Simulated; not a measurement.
# A breaking trace: H2, between Cu (111) faces with pyramids, part 5 of 6

When does the contact break, and what does it conduct before?

DFT PBE, plane waves, PAW; relaxation of a junction, electrodes held but for their tips (the session's first sound run).

So far, conductance of the junction (G₀): step 3 (the open system, displacement 0 Å) 0.719; step 5 (displacement 0.3 Å) 0.589; step 7 (displacement 0.6 Å) 0.424; step 9 (displacement 0.9 Å) 0.266.

**11. The open system, displacement 1.3 Å**

This step: DFT PBE, plane waves, PAW; transmission of a junction between electrodes.

The transmission is computed for this geometry in the same way.

Input file input.yaml:

```yaml
crystal:
  lattice:
    - [7.7003928471, 0.0, 0.0]
    - [3.8501964236, 6.6687358247, 0.0]
    - [0.0, 0.0, 23.9786238876]
  atoms:
    - { symbol: Cu, position: [0.722222222, 0.722222222, 0.0] }
    - { symbol: Cu, position: [0.722222222, 0.055555556, 0.0] }
    - { symbol: Cu, position: [0.722222222, 0.388888889, 0.0] }
    - { symbol: Cu, position: [0.055555556, 0.722222222, 0.0] }
    - { symbol: Cu, position: [0.0555555557, 0.0555555557, 0.0] }
    - { symbol: Cu, position: [0.0555555557, 0.3888888887, 0.0] }
    - { symbol: Cu, position: [0.388888889, 0.722222222, 0.0] }
    - { symbol: Cu, position: [0.3888888887, 0.0555555557, 0.0] }
    - { symbol: Cu, position: [0.388888889, 0.388888889, 0.0] }
    - { symbol: Cu, position: [0.8333333333, 0.8333333333, 0.087402075] }
    - { symbol: Cu, position: [0.833333333, 0.166666667, 0.087402075] }
    - { symbol: Cu, position: [0.833333333, 0.5, 0.087402075] }
    - { symbol: Cu, position: [0.166666667, 0.833333333, 0.087402075] }
    - { symbol: Cu, position: [0.1666666667, 0.1666666667, 0.087402075] }
    - { symbol: Cu, position: [0.166666667, 0.5, 0.087402075] }
    - { symbol: Cu, position: [0.5, 0.833333333, 0.087402075] }
    - { symbol: Cu, position: [0.5, 0.166666667, 0.087402075] }
    - { symbol: Cu, position: [0.5, 0.5, 0.087402075] }
    - { symbol: Cu, position: [0.9444444443, 0.9444444443, 0.17480415] }
    - { symbol: Cu, position: [0.944444444, 0.277777778, 0.17480415] }
    - { symbol: Cu, position: [0.9444444443, 0.6111111113, 0.17480415] }
    - { symbol: Cu, position: [0.277777778, 0.944444444, 0.17480415] }
    - { symbol: Cu, position: [0.277777778, 0.277777778, 0.17480415] }
    - { symbol: Cu, position: [0.277777778, 0.611111111, 0.17480415] }
    - { symbol: Cu, position: [0.6111111113, 0.9444444443, 0.17480415] }
    - { symbol: Cu, position: [0.611111111, 0.277777778, 0.17480415] }
    - { symbol: Cu, position: [0.611111111, 0.611111111, 0.17480415] }
    - { symbol: Cu, position: [0.3917457665, 0.3917457665, 0.2573511317] }
    - { symbol: Cu, position: [0.7165084669, 0.3917457665, 0.2573511317] }
    - { symbol: Cu, position: [0.3917457665, 0.7165084669, 0.2573511317] }
    - { symbol: Cu, position: [0.5, 0.5, 0.3386036824] }
    - { symbol: H, position: [0.5, 0.5, 0.4401228101] }
    - { symbol: H, position: [0.5, 0.5, 0.472475115] }
    - { symbol: Cu, position: [0.5, 0.5, 0.5739942427] }
    - { symbol: Cu, position: [0.6082542335, 0.6082542335, 0.6552467934] }
    - { symbol: Cu, position: [0.2834915331, 0.6082542335, 0.6552467934] }
    - { symbol: Cu, position: [0.6082542335, 0.2834915331, 0.6552467934] }
    - { symbol: Cu, position: [0.388888889, 0.388888889, 0.737793775] }
    - { symbol: Cu, position: [0.388888889, 0.722222222, 0.737793775] }
    - { symbol: Cu, position: [0.3888888887, 0.0555555557, 0.737793775] }
    - { symbol: Cu, position: [0.722222222, 0.388888889, 0.737793775] }
    - { symbol: Cu, position: [0.722222222, 0.722222222, 0.737793775] }
    - { symbol: Cu, position: [0.722222222, 0.055555556, 0.737793775] }
    - { symbol: Cu, position: [0.0555555557, 0.3888888887, 0.737793775] }
    - { symbol: Cu, position: [0.055555556, 0.722222222, 0.737793775] }
    - { symbol: Cu, position: [0.0555555557, 0.0555555557, 0.737793775] }
    - { symbol: Cu, position: [0.5, 0.5, 0.82519585] }
    - { symbol: Cu, position: [0.5, 0.833333333, 0.82519585] }
    - { symbol: Cu, position: [0.5, 0.166666667, 0.82519585] }
    - { symbol: Cu, position: [0.833333333, 0.5, 0.82519585] }
    - { symbol: Cu, position: [0.8333333333, 0.8333333333, 0.82519585] }
    - { symbol: Cu, position: [0.833333333, 0.166666667, 0.82519585] }
    - { symbol: Cu, position: [0.166666667, 0.5, 0.82519585] }
    - { symbol: Cu, position: [0.166666667, 0.833333333, 0.82519585] }
    - { symbol: Cu, position: [0.1666666667, 0.1666666667, 0.82519585] }
    - { symbol: Cu, position: [0.611111111, 0.611111111, 0.912597925] }
    - { symbol: Cu, position: [0.6111111113, 0.9444444443, 0.912597925] }
    - { symbol: Cu, position: [0.611111111, 0.277777778, 0.912597925] }
    - { symbol: Cu, position: [0.9444444443, 0.6111111113, 0.912597925] }
    - { symbol: Cu, position: [0.9444444443, 0.9444444443, 0.912597925] }
    - { symbol: Cu, position: [0.944444444, 0.277777778, 0.912597925] }
    - { symbol: Cu, position: [0.277777778, 0.611111111, 0.912597925] }
    - { symbol: Cu, position: [0.277777778, 0.944444444, 0.912597925] }
    - { symbol: Cu, position: [0.277777778, 0.277777778, 0.912597925] }
kpoints:
  mp_grid: { grid: [4, 4, 1] }
scf:
  occupations: { method: fermi_dirac, width: 0.1 }
hamiltonian:
  xc: pbe
output:
  transmission:
    leads: [[55, 0]]
    e_range: [-0.42, 0.42]
    de: 0.035
    kmesh: [4, 4]
  write_potential: true
  write_density: true
  volumetric_format: npy
```

The run is started by

```
$ dft run input.yaml --threads 16 --pin off --max-ram 61440MiB --backend cuda --events-out ev --progress --plain --runs-dir out --max-vram 78GiB
```

Numbers of over 12 decimals in the logs are rounded to 6 here.

The program printed:

```text
[...]
Crystal: 64 atoms, lattice volume = 1231.348 Å³
Basis set: ecut = 420 eV, 24015 PW (Γ)
Bands: 708, of which v1, the nominal top of the filled ones, is band 590 counted from 1 (589 counted from 0)
Symmetry: 12 space group operations
[...]
k-points: 4 of 16
[...]
transmission: 120 of 120 steps passed
[...]
SCF converged after 11 iterations
[...]
--- Transmission ---
  basis      : 451 plane waves across, 30 finite elements along
  points     : 4, standing for a mesh of 4 x 4
  on the GPU : 4 of these points
[...]
filled         : 22.3 meV over the level at which it is neutral
    channels       : 7.312500e0 a spin
[...]
junction   : crystal 0 to crystal 0, -0.35 to 21.53 Å
    transmission   : 1.141424e-1 a spin
[...]
resistance     : 5.0845e-2 Ω µm² beyond half of each lead's own
```

Elapsed: 35 s, on 1 × NVIDIA GB200 with 16 threads of Arm Neoverse V2, shared host; peak memory 4.9 GiB; 3.9 min of CPU time.

The conductance is 0.128 G₀. The conductance is 0.48 times that of the last run that gave one. The lead's Hamiltonian steps by 35.0 meV, which the program calls too much for a lead. The largest term of the program's error estimate is 60 %, from band edges of the leads and from resonances.

**12. Relaxing the junction, displacement 1.8 Å**

This step: DFT PBE, plane waves, PAW; relaxation of a junction, electrodes held but for their tips.

The electrodes are moved to a displacement of 1.8 Å, starting from the last relaxed geometry, with the added length put in thirds behind each tip atom and into one gap between the tips; the free atoms then relax.

The cell differs from the one that the last finished run ended in (c 23.979 → 24.479 Å).

Input file input.yaml:

```yaml
crystal:
  lattice:
    - [7.7003928471, 0.0, 0.0]
    - [3.8501964236, 6.6687358247, 0.0]
    - [0.0, 0.0, 24.4786238876]
  atoms:
    - { symbol: Cu, position: [0.722222222, 0.722222222, 0.0] }
    - { symbol: Cu, position: [0.722222222, 0.055555556, 0.0] }
    - { symbol: Cu, position: [0.722222222, 0.388888889, 0.0] }
    - { symbol: Cu, position: [0.055555556, 0.722222222, 0.0] }
    - { symbol: Cu, position: [0.055555556, 0.055555556, 0.0] }
    - { symbol: Cu, position: [0.055555556, 0.388888889, 0.0] }
    - { symbol: Cu, position: [0.388888889, 0.722222222, 0.0] }
    - { symbol: Cu, position: [0.388888889, 0.055555556, 0.0] }
    - { symbol: Cu, position: [0.388888889, 0.388888889, 0.0] }
    - { symbol: Cu, position: [0.833333333, 0.833333333, 0.085616802] }
    - { symbol: Cu, position: [0.833333333, 0.166666667, 0.085616802] }
    - { symbol: Cu, position: [0.833333333, 0.5, 0.085616802] }
    - { symbol: Cu, position: [0.166666667, 0.833333333, 0.085616802] }
    - { symbol: Cu, position: [0.166666667, 0.166666667, 0.085616802] }
    - { symbol: Cu, position: [0.166666667, 0.5, 0.085616802] }
    - { symbol: Cu, position: [0.5, 0.833333333, 0.085616802] }
    - { symbol: Cu, position: [0.5, 0.166666667, 0.085616802] }
    - { symbol: Cu, position: [0.5, 0.5, 0.085616802] }
    - { symbol: Cu, position: [0.944444444, 0.944444444, 0.171233603] }
    - { symbol: Cu, position: [0.944444444, 0.277777778, 0.171233603] }
    - { symbol: Cu, position: [0.944444444, 0.611111111, 0.171233603] }
    - { symbol: Cu, position: [0.277777778, 0.944444444, 0.171233603] }
    - { symbol: Cu, position: [0.277777778, 0.277777778, 0.171233603] }
    - { symbol: Cu, position: [0.277777778, 0.611111111, 0.171233603] }
    - { symbol: Cu, position: [0.611111111, 0.944444444, 0.171233603] }
    - { symbol: Cu, position: [0.611111111, 0.277777778, 0.171233603] }
    - { symbol: Cu, position: [0.611111111, 0.611111111, 0.171233603] }
    - { symbol: Cu, position: [0.391745767, 0.391745767, 0.252094481] }
    - { symbol: Cu, position: [0.716508467, 0.391745767, 0.252094481] }
    - { symbol: Cu, position: [0.391745767, 0.716508467, 0.252094481] }
    - { symbol: Cu, position: [0.5, 0.5, 0.33849603] }
    - { symbol: H, position: [0.5, 0.5, 0.43794153] }
    - { symbol: H, position: [0.5, 0.5, 0.476441669] }
    - { symbol: Cu, position: [0.5, 0.5, 0.575887168] }
    - { symbol: Cu, position: [0.608254233, 0.608254233, 0.662288717] }
    - { symbol: Cu, position: [0.283491533, 0.608254233, 0.662288717] }
    - { symbol: Cu, position: [0.608254233, 0.283491533, 0.662288717] }
    - { symbol: Cu, position: [0.388888889, 0.388888889, 0.743149595] }
    - { symbol: Cu, position: [0.388888889, 0.722222222, 0.743149595] }
    - { symbol: Cu, position: [0.388888889, 0.055555556, 0.743149595] }
    - { symbol: Cu, position: [0.722222222, 0.388888889, 0.743149595] }
    - { symbol: Cu, position: [0.722222222, 0.722222222, 0.743149595] }
    - { symbol: Cu, position: [0.722222222, 0.055555556, 0.743149595] }
    - { symbol: Cu, position: [0.055555556, 0.388888889, 0.743149595] }
    - { symbol: Cu, position: [0.055555556, 0.722222222, 0.743149595] }
    - { symbol: Cu, position: [0.055555556, 0.055555556, 0.743149595] }
    - { symbol: Cu, position: [0.5, 0.5, 0.828766397] }
    - { symbol: Cu, position: [0.5, 0.833333333, 0.828766397] }
    - { symbol: Cu, position: [0.5, 0.166666667, 0.828766397] }
    - { symbol: Cu, position: [0.833333333, 0.5, 0.828766397] }
    - { symbol: Cu, position: [0.833333333, 0.833333333, 0.828766397] }
    - { symbol: Cu, position: [0.833333333, 0.166666667, 0.828766397] }
    - { symbol: Cu, position: [0.166666667, 0.5, 0.828766397] }
    - { symbol: Cu, position: [0.166666667, 0.833333333, 0.828766397] }
    - { symbol: Cu, position: [0.166666667, 0.166666667, 0.828766397] }
    - { symbol: Cu, position: [0.611111111, 0.611111111, 0.914383199] }
    - { symbol: Cu, position: [0.611111111, 0.944444444, 0.914383199] }
    - { symbol: Cu, position: [0.611111111, 0.277777778, 0.914383199] }
    - { symbol: Cu, position: [0.944444444, 0.611111111, 0.914383199] }
    - { symbol: Cu, position: [0.944444444, 0.944444444, 0.914383199] }
    - { symbol: Cu, position: [0.944444444, 0.277777778, 0.914383199] }
    - { symbol: Cu, position: [0.277777778, 0.611111111, 0.914383199] }
    - { symbol: Cu, position: [0.277777778, 0.944444444, 0.914383199] }
    - { symbol: Cu, position: [0.277777778, 0.277777778, 0.914383199] }
kpoints:
  mp_grid: { grid: [2, 2, 1] }
scf:
  occupations: { method: fermi_dirac, width: 0.1 }
hamiltonian:
  xc: pbe
relax:
  constraints:
    - { sites: [0, 1, 2, 3, 4, 5, 6, 7, 8, 9, 10, 11, 12, 13, 14, 15, 16, 17, 18, 19, 20, 21, 22, 23, 24, 25, 26, 37, 38, 39, 40, 41, 42, 43, 44, 45, 46, 47, 48, 49, 50, 51, 52, 53, 54, 55, 56, 57, 58, 59, 60, 61, 62, 63] }
  f_tol: 0.05
  max_steps: 45
```

The program printed:

```text
[...]
Crystal: 64 atoms, lattice volume = 1257.023 Å³
Basis set: ecut = 420 eV, 24543 PW (Γ), exchange–correlation on 108×108×360 points (8 copies of the dense FFT grid, shifted against one another)
Bands: 708, of which v1, the nominal top of the filled ones, is band 590 counted from 1 (589 counted from 0)
Symmetry: 12 space group operations
[...]
k-points: 2 of 4
[...]
- { symbol: Cu, position: [0.388888889, 0.388889, -2.0312499284576987e-10] }
    - { symbol: Cu, position: [0.833333, 0.833333, 0.085617] }
    - { symbol: Cu, position: [0.833333333, 0.166666667, 0.085617] }
[...]
- { symbol: H, position: [0.500000, 0.5, 0.441581] }
    - { symbol: H, position: [0.500000, 0.5, 0.472802] }
[...]
- { symbol: Cu, position: [0.944444, 0.277778, 0.914383] }
    - { symbol: Cu, position: [0.277778, 0.611111111, 0.914383] }
    - { symbol: Cu, position: [0.277778, 0.944444444, 0.914383] }
    - { symbol: Cu, position: [0.277778, 0.277777778, 0.914383] }
[key lines of the parts left out:]
SCF converged after 8 iterations
```

Run time: 4.2 s. Hardware: 1 × NVIDIA GB200 with 16 threads; peak memory 1.5 GiB; 9.8 s of CPU time.

The largest force component on a free atom ends at 0.043 eV/Å, under the limit of 0.05. The apex atoms end 6.18 Å apart, and their nearest bridge atoms lie at 2.71 Å (Cu–H) and 2.71 Å (Cu–H).

**13. Comparing the runs**

Times are for 1 × NVIDIA GB200 with 16 threads of Arm Neoverse V2, shared host. The series side by side:

| no. | displacement (Å) | energy at zero smearing less the lowest (eV) | time | memory (GiB) |
| --- | --- | --- | --- | --- |
| 1 | 0 | 0 | 4.3 s | 1.6 |
| 2 | 0.3 | 0.04671 | 4.9 s | 1.6 |
| 3 | 0.6 | 0.1360 | 5.6 s | 1.5 |
| 4 | 0.9 | 0.2228 | 5.1 s | 1.6 |
| 5 | 1.3 | 0.3039 | 4.6 s | 1.5 |
| 6 | 1.8 | 0.3601 | 4.2 s | 1.5 |

(Part 5 of 6 ends here.)

[Logs are printed without paths, hosts, clocks, repeated set-up lines and the standing remarks that a program may print on its own settings, such as how far it seeks lower states.]

[Hosts, paths, dates, database ids (printed as entryN), source tags and the programs' standing remarks are cut or masked in the printed files.]
